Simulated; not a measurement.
# How settings change the result for AlP(100) slab, H on both faces (288 atoms), part 2 of 3

Aim: see how far forces and energy of AlP(100) slab, H on both faces (288 atoms) move when the settings change, and what each change costs. A setting counts as converged where the r.m.s. difference of forces stays under 1 % of the r.m.s. force.

Kohn-Sham DFT, PBE, PAW (set soft_2), plane waves.

The cell: 126 Al, 126 P and 36 H. Caps of real hydrogen don't mimic the fractional bonds of a polar compound. Beside vacuum, support functions can miss their usual error bounds without a warning. The Brillouin zone is sampled at Γ only, in a cell whose shortest periodic width is 12 Å.

So far. Step 4 (Support functions high): The refusal is over memory: the job needs 17.70 GiB where 15.50 GiB were allowed.

## (5) Support functions medium

With localised support functions most steps grow linearly with size, though the diagonalisation grows faster unless the density matrix is cut; this run measures error and cost at this size.

This step: Kohn-Sham DFT, PBE, PAW (set soft_2), localised support functions (medium).

File input.yaml:

```yaml
crystal:
  lattice:
    - [11.58877, 0.0, 0.0]
    - [0.0, 11.58877, 0.0]
    - [0.0, 0.0, 48.6073]
  atoms:
    [... the 288 atom lines of step 2 ...]
kpoints:
  mp_grid: { grid: [1, 1, 1] }
hamiltonian:
  xc: pbe
scf:
  occupations: { method: gaussian, width: 0.05 }
  eigensolver: { kind: { support_functions: { accuracy: medium } } }
  mixing: { beta: 0.2 }
  max_iter: 150
output:
  forces: true
  populations: true
  dos:
    method: { smearing: { sigma: 0.1 } }
    de: 0.1
    projected:
      site_lists:
        Al: [Al]
        H: [H]
        P: [P]
        hydrogen: [252, 253, 254, 255, 256, 257, 258, 259, 260, 261, 262, 263, 264, 265, 266, 267, 268, 269, 270, 271, 272, 273, 274, 275, 276, 277, 278, 279, 280, 281, 282, 283, 284, 285, 286, 287]
```

Command:

```
> dft run input.yaml --threads 8 --pin off --max-ram 15872MiB --backend cpu --events-out ev --progress --plain --runs-dir out
```

Numbers of over 12 decimals in the logs are rounded to 6 here.

Log:

```text
[...]
Crystal: 288 atoms, lattice volume = 6527.940 Å³
Basis set: ecut = 420 eV, 127627 PW (Γ), exchange–correlation on 160×160×720 points (8 copies of the dense FFT grid, shifted against one another)
Bands: 627, of which v1, the nominal top of the filled ones, is band 522 counted from 1 (521 counted from 0)
Symmetry: 1 space group operations
k-points: 1
[...]
SCF iter   1: F=—  HF=-163563.055719 eV  |F-HF|=—  |Δ(HF+E_count)|=         —  Δρ=4.09e-2  dr2=2.46e2  ethr=1.00e-1
[...]
SCF iter  31: F=—  HF=-163626.538747 eV  |F-HF|=—  |Δ(HF+E_count)|=   2.63e-1  Δρ=4.20e-3  dr2=4.86e0  ethr=6.62e-5
[...]
iteration 31: the SCF's residuals had fallen too slowly under its mixing. It goes on by minimising its free energy, and can end on another state than longer mixing would; under `scf.algorithm: density_mixing` no SCF does so, but by `scf.convergence.dm_fallback`
SCF iter  32: F=—  HF=-163626.499547 eV  |F-HF|=—  |Δ(HF+E_count)|=   3.92e-2  Δρ=3.47e-3  dr2=4.59e0  ethr=6.62e-5
SCF iter  33: F=—  HF=-163626.379739 eV  |F-HF|=—  |Δ(HF+E_count)|=   1.20e-1  Δρ=6.44e-4  dr2=1.28e-1  ethr=6.62e-5
[...]
SCF iter  50: F=—  HF=-163626.389188 eV  |F-HF|=—  |Δ(HF+E_count)|=   4.44e-4  Δρ=4.13e-5  dr2=3.59e-3  ethr=8.32e-11
SCF iter  51: F=-163626.390088 eV  HF=-163626.390092 eV  |F-HF|=3.83e-6  |Δ(HF+E_count)|=   9.04e-4  Δρ=3.94e-6  dr2=4.23e-6  ethr=8.32e-11
SCF 1 converged in 51 iterations: F = -163626.427209 eV  dr2 = 4.23e-6
[...]
output.dos: on the support functions the solved levels are converged up to 1.246 eV from the Fermi level, so that the curves end at 0.678 eV, below the run's highest bands: a larger scf.n_extra_bands or scf.max_iter (beside forces or a stress its default or more) can extend them
the matrices among the support functions were diagonalised in the basis of the SCF's bands, which misses a state that none of these holds: the run has no GPU that diagonalises such matrices
SCF converged after 51 iterations
Free energy (F): -163626.427209 eV
[...]
Internal energy: -163626.309318 eV  (E = F + TS)
E sigma→0 (E₀):  -163626.368264 eV
Entropy (-TS):   -0.117891 eV (-0.409 meV/atom)
Fermi energy:    4.612400 eV
[...]
Σ components = -163626.427209   (vs F -163626.427209, Δ=0.00e0)
--- Forces (eV/Å), atoms counted from 1 ---
  atom   1  Al     0.43361636    -0.20189277     0.60741622
  atom   2  P      0.12326987    -0.05663243    -0.13168013
  atom   3  Al    -0.40126564    -0.30349629     0.29887556
  atom   4  P     -0.41743101    -0.04133289    -0.52467512
[...]
atom 288  H     -0.17635729    -0.00124123     0.35575402
  max |Σ_I F_I| component: 1.78e-2 eV/Å
--- Band table (eV) ---
[...]
guard bands above this table: 63 of the run's 627 bands (output.publish_guard_bands: true publishes all)
--- Löwdin populations: 288 sites ---
  site symbol       q [e]
     0     Al      2.6569
     1      P      4.9512
     2     Al      2.6149
[...]
287      H      1.1013
  spilling = 0.008676 (of n_electrons = 1044.000000)
[...]
```

It took 13 min on 8 threads of Arm Neoverse V1, shared host; peak memory 7.4 GiB; 1.6 h of CPU time.

The program notes that the band table was not solved further than the SCF left it and it switched symmetry off.

Keys that differ from the reference: support_functions.accuracy = "medium", scf.max_iter = 150 and scf.mixing.beta = 0.2.

Forces differ from the reference by 0.83 meV/Å r.m.s., 0.24 % of their size, well within a tolerance of 1 %; the energy by -0.76 meV/atom.

## (6) Functional revPBE

This functional strengthens the gradient correction of exchange, which tends to weaken binding against PBE.

This step: Kohn-Sham DFT, revPBE, PAW (set soft_2), plane waves.

input.yaml, the sections that differ from step 5:

```yaml
hamiltonian:
  xc: revpbe
scf:
  occupations: { method: gaussian, width: 0.05 }
output:
  forces: true
  populations: true
  dos:
    method: { smearing: { sigma: 0.08 } }
    de: 0.1
    projected:
      site_lists:
        Al: [Al]
        H: [H]
        P: [P]
        hydrogen: [252, 253, 254, 255, 256, 257, 258, 259, 260, 261, 262, 263, 264, 265, 266, 267, 268, 269, 270, 271, 272, 273, 274, 275, 276, 277, 278, 279, 280, 281, 282, 283, 284, 285, 286, 287]
  eigenvalues: true
# crystal, kpoints: as in step 5
```

Log:

```text
[...]
Crystal: 288 atoms, lattice volume = 6527.940 Å³
Basis set: ecut = 420 eV, 127627 PW (Γ), exchange–correlation on 160×160×720 points (8 copies of the dense FFT grid, shifted against one another)
Bands: 810, of which v1, the nominal top of the filled ones, is band 522 counted from 1 (521 counted from 0)
Symmetry: 1 space group operations
[...]
k-points: 1
[...]
SCF iter   1: F=—  HF=-164197.007962 eV  |F-HF|=—  |Δ(HF+E_count)|=         —  Δρ=6.42e-3  dr2=1.19e2  ethr=1.77e-3  ⟨swp⟩=8.0  Hψ=4654  notcnv=0  defer=167
[...]
SCF iter  52: F=—  HF=-164191.052436 eV  |F-HF|=—  |Δ(HF+E_count)|=   2.07e-9  Δρ=7.35e-7  dr2=1.15e-7  ethr=9.58e-12  ⟨swp⟩=22.0  Hψ=7675  notcnv=0
SCF iter  53: F=-164191.052436 eV  HF=-164191.052436 eV  |F-HF|=3.57e-8  |Δ(HF+E_count)|=   3.38e-9  Δρ=6.49e-7  dr2=8.76e-8  ethr=9.58e-12  ⟨swp⟩=5.0  Hψ=2390  notcnv=0
SCF 1 converged in 53 iterations: F = -164191.052436 eV  dr2 = 8.76e-8
[...]
SCF converged after 53 iterations
Free energy (F): -164191.052436 eV
[...]
Internal energy: -164190.933872 eV  (E = F + TS)
E sigma→0 (E₀):  -164190.993154 eV
Entropy (-TS):   -0.118564 eV (-0.412 meV/atom)
Fermi energy:    4.699376 eV
[...]
Σ components = -164191.052436   (vs F -164191.052436, Δ=0.00e0)
--- Forces (eV/Å), atoms counted from 1 ---
  atom   1  Al     0.43764538    -0.19694355     0.60460664
  atom   2  P      0.13371937    -0.06091999    -0.16255713
  atom   3  Al    -0.41023914    -0.30710229     0.29453818
  atom   4  P     -0.42504928    -0.04255504    -0.52729716
[...]
atom 288  H     -0.15765425    -0.00098396     0.38264115
  max |Σ_I F_I| component: 1.78e-4 eV/Å
--- Band table (eV) ---
[...]
--- Löwdin populations: 288 sites ---
  site symbol       q [e]
     0     Al      2.6448
     1      P      4.9474
     2     Al      2.6044
[...]
287      H      1.1078
  spilling = 0.008828 (of n_electrons = 1044.000000)
```

The job ended after 7.9 min (8 threads; peak memory 11 GiB).

Forces differ from the reference by 13 meV/Å r.m.s., 3.9 % of their size.

## (7) Cutoff 250 eV

A lower cutoff means fewer plane waves; the question is what that does to the forces. It goes from 420 to 250 eV.

This step: Kohn-Sham DFT, PBE, PAW (set soft_2), plane waves.

input.yaml: that of step 6 with these lines changed.

```diff
@@ -10,3 +10,3 @@
 hamiltonian:
-  xc: revpbe
+  xc: pbe
 scf:
@@ -26 +26,3 @@
   eigenvalues: true
+basis:
+  ecutwfc: "250 eV"
```

Log:

```text
Warning: basis.ecutwfc = 250 eV is below the records' recommended 420 eV, and the density's cutoff is lower with it unless basis.ecutrho_ratio is high enough to keep the records' density cutoff: compare with a run at a higher cutoff
[...]
Crystal: 288 atoms, lattice volume = 6527.940 Å³
Basis set: ecut = 250 eV, 58541 PW (Γ), exchange–correlation on 120×120×512 points (8 copies of the dense FFT grid, shifted against one another)
Bands: 810, of which v1, the nominal top of the filled ones, is band 522 counted from 1 (521 counted from 0)
Symmetry: 1 space group operations
[...]
k-points: 1
[...]
SCF iter   1: F=—  HF=-163596.086896 eV  |F-HF|=—  |Δ(HF+E_count)|=         —  Δρ=6.34e-3  dr2=1.18e2  ethr=1.77e-3  ⟨swp⟩=8.0  Hψ=4480  notcnv=0  defer=162
[...]
SCF iter  45: F=-163591.087211 eV  HF=-163591.087211 eV  |F-HF|=1.34e-8  |Δ(HF+E_count)|=   8.41e-9  Δρ=7.29e-7  dr2=7.29e-8  ethr=9.58e-12  ⟨swp⟩=4.0  Hψ=1683  notcnv=0
SCF 1 converged in 45 iterations: F = -163591.087211 eV  dr2 = 7.29e-8
[...]
SCF converged after 45 iterations
Free energy (F): -163591.087211 eV
[...]
Internal energy: -163590.969516 eV  (E = F + TS)
E sigma→0 (E₀):  -163591.028363 eV
Entropy (-TS):   -0.117695 eV (-0.409 meV/atom)
Fermi energy:    4.650152 eV
[...]
--- Forces (eV/Å), atoms counted from 1 ---
  atom   1  Al     0.43373850    -0.20571472     0.61559555
  atom   2  P      0.13712041    -0.05550290    -0.01921801
  atom   3  Al    -0.40583678    -0.30830043     0.30172054
  atom   4  P     -0.42231832    -0.04303786    -0.52577794
  atom   5  Al    -0.07703372     0.07102931     0.43778892
  atom   6  P      0.47677188     0.04306558    -0.40929708
  atom   7  Al    -0.04483696     0.10191144     0.05231479
  atom   8  P      0.22153047    -0.05581807    -0.11229414
  atom   9  Al     0.37712910     0.22978336     0.10211134
  atom  10  P     -0.26760470    -0.42126398    -0.16447114
  atom  11  Al    -0.38246978     0.03973525    -0.49001870
  atom  12  P     -0.73113618    -0.64867754    -0.17145312
  atom  13  Al     0.10379826    -0.08487182     0.21795167
  atom  14  P      0.72196304     0.11857329     0.23663965
[...]
atom 287  H      0.93739512    -0.00656157     1.03165752
  atom 288  H     -0.27993127    -0.00096516     0.43452209
  max |Σ_I F_I| component: 3.67e-4 eV/Å
--- Band table (eV) ---
[...]
--- Löwdin populations: 288 sites ---
  site symbol       q [e]
     0     Al      2.6495
     1      P      4.9587
     2     Al      2.6080
[...]
287      H      1.1013
  spilling = 0.008666 (of n_electrons = 1044.000000)
```

The job ended after 3.4 min (8 threads; peak memory 5.5 GiB).

The program notes that the cutoff lies under the one recommended for these potentials.

Forces differ from the reference by 31 meV/Å r.m.s., 8.9 % of their size, far over a tolerance of 1 %; the energy by +122 meV/atom. The setting is coarser than the default on purpose.

## (8) Isolated slab (cell lengthened by the program)

Periodic images along the normal couple through the vacuum; this run cuts them off.

input.yaml: that of step 7 with these lines changed.

```diff
@@ -7,2 +7,3 @@
     [... the 288 atom lines of step 2 ...]
+  periodic: [true, true, false]
 kpoints:
@@ -15,3 +16,3 @@
   forces: true
-  populations: true
+  populations: intrinsic
   dos:
@@ -26,3 +27,4 @@
   eigenvalues: true
-basis:
-  ecutwfc: "250 eV"
+  write_density: true
+  write_potential: true
+  volumetric_format: npy
```

Log:

```text
Warning: crystal.periodic: the lattice vector that does not repeat stood 0.000° off the slab's normal, 48.607 Å along it as the deck builds it. The run solves the slab on a vector along the normal, 101.171 Å long, with every atom where it was (on the deck's vector they left 9.92 Å outside them, and the widest stretch free of ions among them is 1.33 Å). [...]
crystal.periodic: the lattice vector that does not repeat stood 0.000° off the slab's normal, 48.607 Å along it as the deck builds it. The run solves the slab on a vector along the normal, 101.171 Å long, with every atom where it was (on the deck's vector they left 9.92 Å outside them, [...]
[...]
Crystal: 288 atoms, lattice volume = 13587.245 Å³
Basis set: ecut = 420 eV, 265707 PW (Γ), exchange–correlation on 160×160×1440 points (8 copies of the dense FFT grid, shifted against one another)
Bands: 810, of which v1, the nominal top of the filled ones, is band 522 counted from 1 (521 counted from 0)
Symmetry: 1 space group operations
[...]
k-points: 1
[...]
SCF iter   1: F=—  HF=-163626.816694 eV  |F-HF|=—  |Δ(HF+E_count)|=         —  Δρ=2.43e-3  dr2=7.26e1  ethr=1.77e-3  ⟨swp⟩=16.0  Hψ=10084  notcnv=0  defer=144
[...]
SCF iter  37: F=—  HF=-163625.875306 eV  |F-HF|=—  |Δ(HF+E_count)|=   1.33e-7  Δρ=4.61e-7  dr2=1.16e-7  ethr=9.58e-12  ⟨swp⟩=173.0  Hψ=15675  notcnv=0
SCF iter  38: F=-163625.875306 eV  HF=-163625.875306 eV  |F-HF|=2.36e-7  |Δ(HF+E_count)|=   4.70e-8  Δρ=3.95e-7  dr2=8.43e-8  ethr=9.58e-12  ⟨swp⟩=16.0  Hψ=5897  notcnv=0
SCF 1 converged in 38 iterations: F = -163625.875306 eV  dr2 = 8.43e-8
[...]
SCF converged after 38 iterations
the last check of whether an eigenvalue changes by more than its tolerance under the output density was not made (no_room)
Free energy (F): -163625.875306 eV
[...]
Internal energy: -163625.749765 eV  (E = F + TS)
E sigma→0 (E₀):  -163625.812536 eV
Entropy (-TS):   -0.125541 eV (-0.436 meV/atom)
Fermi energy:    -3.083897 eV
[...]
Σ components = -163625.875306   (vs F -163625.875306, Δ=0.00e0)
--- Forces (eV/Å), atoms counted from 1 ---
  atom   1  Al     0.44772496    -0.19728918     0.60998008
  atom   2  P      0.17428715    -0.05459702    -0.02658880
  atom   3  Al    -0.40101852    -0.30312474     0.29629212
  atom   4  P     -0.41370908    -0.03264860    -0.52855525
[...]
atom 288  H     -0.27360913    -0.00193890     0.37266692
  max |Σ_I F_I| component: 1.55e-4 eV/Å
--- Band table (eV) ---
[...]
° read free of the cell's end (the report's vacuum.weakly_bound_levels)
  °? not known for the slab's own: over its row's bound_up_to_ev there, or no deeper under its free states than its continued_xc_part_ev in size
--- intrinsic populations: 288 sites ---
  site symbol       q [e]
     0     Al      2.6957
     1      P      5.0332
     2     Al      2.6512
[...]
287      H      1.1106
  spilling = 0.000000 (of n_electrons = 1044.000000)
```

The job ended after 29 min (8 threads; peak memory 14 GiB; 3.6 h of CPU time).

The program notes that it cut back its work space to fit the memory limit and it set the height of the cell itself.

Forces differ from the reference by 20 meV/Å r.m.s., 5.7 % of their size; the energy by +1.2 meV/atom. It took 29 min and 38 cycles; the reference's time can't be set against it, since the two runs asked for unlike analyses.

Read from the output:

```
free energy                             : -163625.8753 eV
free energy per atom                    : -568.1454 eV/atom
SCF cycles                              : 38
r.m.s. force component                  : 0.3493 eV/Å
longest force                           : 1.824 eV/Å
Fermi energy                            : -3.084 eV
levels partly filled by over 2 per cent : 7
potential 4.5 Å over the upper face     : 4.502 eV
potential 4.5 Å under the lower face    : 1.665 eV
```

Length of the force by element:

```
element  coordination  atoms  mean length of the force (eV/Å)  spread   least  most
     Al           all    126                            0.503   0.236  0.0925  1.52
      H           all     36                            0.677   0.284   0.289  1.33
      P           all    126                            0.536   0.293   0.102  1.82
```

Intrinsic-atomic-orbital charges by element:

```
element  coordination  atoms  mean charge (e)  spread   least     most
     Al           all    126            0.383  0.0291   0.288    0.456
      H           all     36          -0.0714  0.0491  -0.139  -0.0051
      P           all    126           -0.362  0.0989  -0.415    0.022
```

By region:

```
  region  atoms  mean length of the force (eV/Å)  net charge (e)
    slab    252                             0.52            2.57
hydrogen     36                            0.677           -2.57
```

States in the cell by windows of 1 eV, zero at the Fermi level; the larger projections on atomic orbitals stand beside the total:

```
from (eV)  to (eV)  total    P p  Al p  Al s   P s
      -16      -15    0.0    0.0   0.0   0.0   0.0
      -15      -14   10.0    0.1   0.8   0.8   5.3
      -14      -13   10.4    0.2   1.1   1.1   5.8
      -13      -12   38.8    1.1   8.4   8.7  20.3
      -12      -11  105.7    2.7  28.2  14.3  59.9
      -11      -10   87.2    1.1  25.1   5.1  55.5
      -10       -9   11.4    4.8   0.2   0.2   0.4
       -9       -8    2.4    1.2   0.1   0.4   0.1
       -8       -7   28.4   13.0   2.3   7.2   0.9
       -7       -6  130.6   67.5  14.2  34.3   4.1
       -6       -5  104.5   60.5  15.6  19.0   7.4
       -5       -4  120.5   73.9  32.5   6.8   3.6
       -4       -3  148.9  100.4  39.1   4.5   1.6
       -3       -2  167.5  123.5  38.1   2.2   1.1
       -2       -1   71.8   53.2  12.6   1.0   0.3
       -1        0    9.3    1.6   3.1   0.4   0.7
        0        1   59.7    8.3  22.0   7.1   7.6
        1        2  153.7   21.4  51.9  27.4  18.6
        2        3  144.2   22.0  45.8  23.6  12.5
```

The curve was stored every 0.100 eV, coarse against its broadening of 0.08 eV, so these counts are rough.

The levels nearest the highest filled one (over half full), pooled over k-points and spins:

```
level less the highest filled one (eV)  occupation
                                 -1.27           2
                                 -1.23           2
                                 -1.20           2
                                 -1.17           2
                                -0.531           2
                                     0        1.51
                                0.0302       0.871
                                0.0358       0.749
                                0.0492       0.484
                                0.0686       0.212
                                0.0822       0.103
                                0.0931       0.052
```

Planar average of the electrostatic potential energy along the normal, with the Fermi level as zero, after a running mean with a triangular window 4 Å wide at its base:

```
height (Å)  potential energy (eV)
       0.0                   1.67
       2.8                   1.51
       5.9                  -5.12
       8.7                  -5.24
      11.5                  -4.86
      14.3                  -4.64
      17.4                  -4.42
      20.2                  -4.33
      23.0                  -4.26
      25.9                  -4.13
      28.9                  -4.05
      31.8                  -3.95
      34.6                  -3.92
      37.4                  -3.78
      40.5                  -3.84
      43.3                  -0.56
      46.1                   4.44
      48.9                   4.50
      52.0                   4.50
      54.8                   4.50
      57.6                   4.50
      60.4                   4.50
      63.5                   4.50
      66.3                   4.50
      69.1                   4.50
      71.9                   4.50
      75.0                   2.91
      77.8                   1.67
      80.7                   1.67
      83.5                   1.67
      86.6                   1.67
      89.4                   1.67
      92.2                   1.67
      95.0                   1.67
      98.1                   1.67
     100.9                   1.67
```

[end of part 2 of 3]

[Logs are printed without paths, hosts, clocks, repeated set-up lines and the standing remarks that a program may print on its own settings, such as how far it seeks lower states.]

[Hosts, paths, dates, database ids (printed as entryN), source tags and the programs' standing remarks are cut or masked in the printed files.]
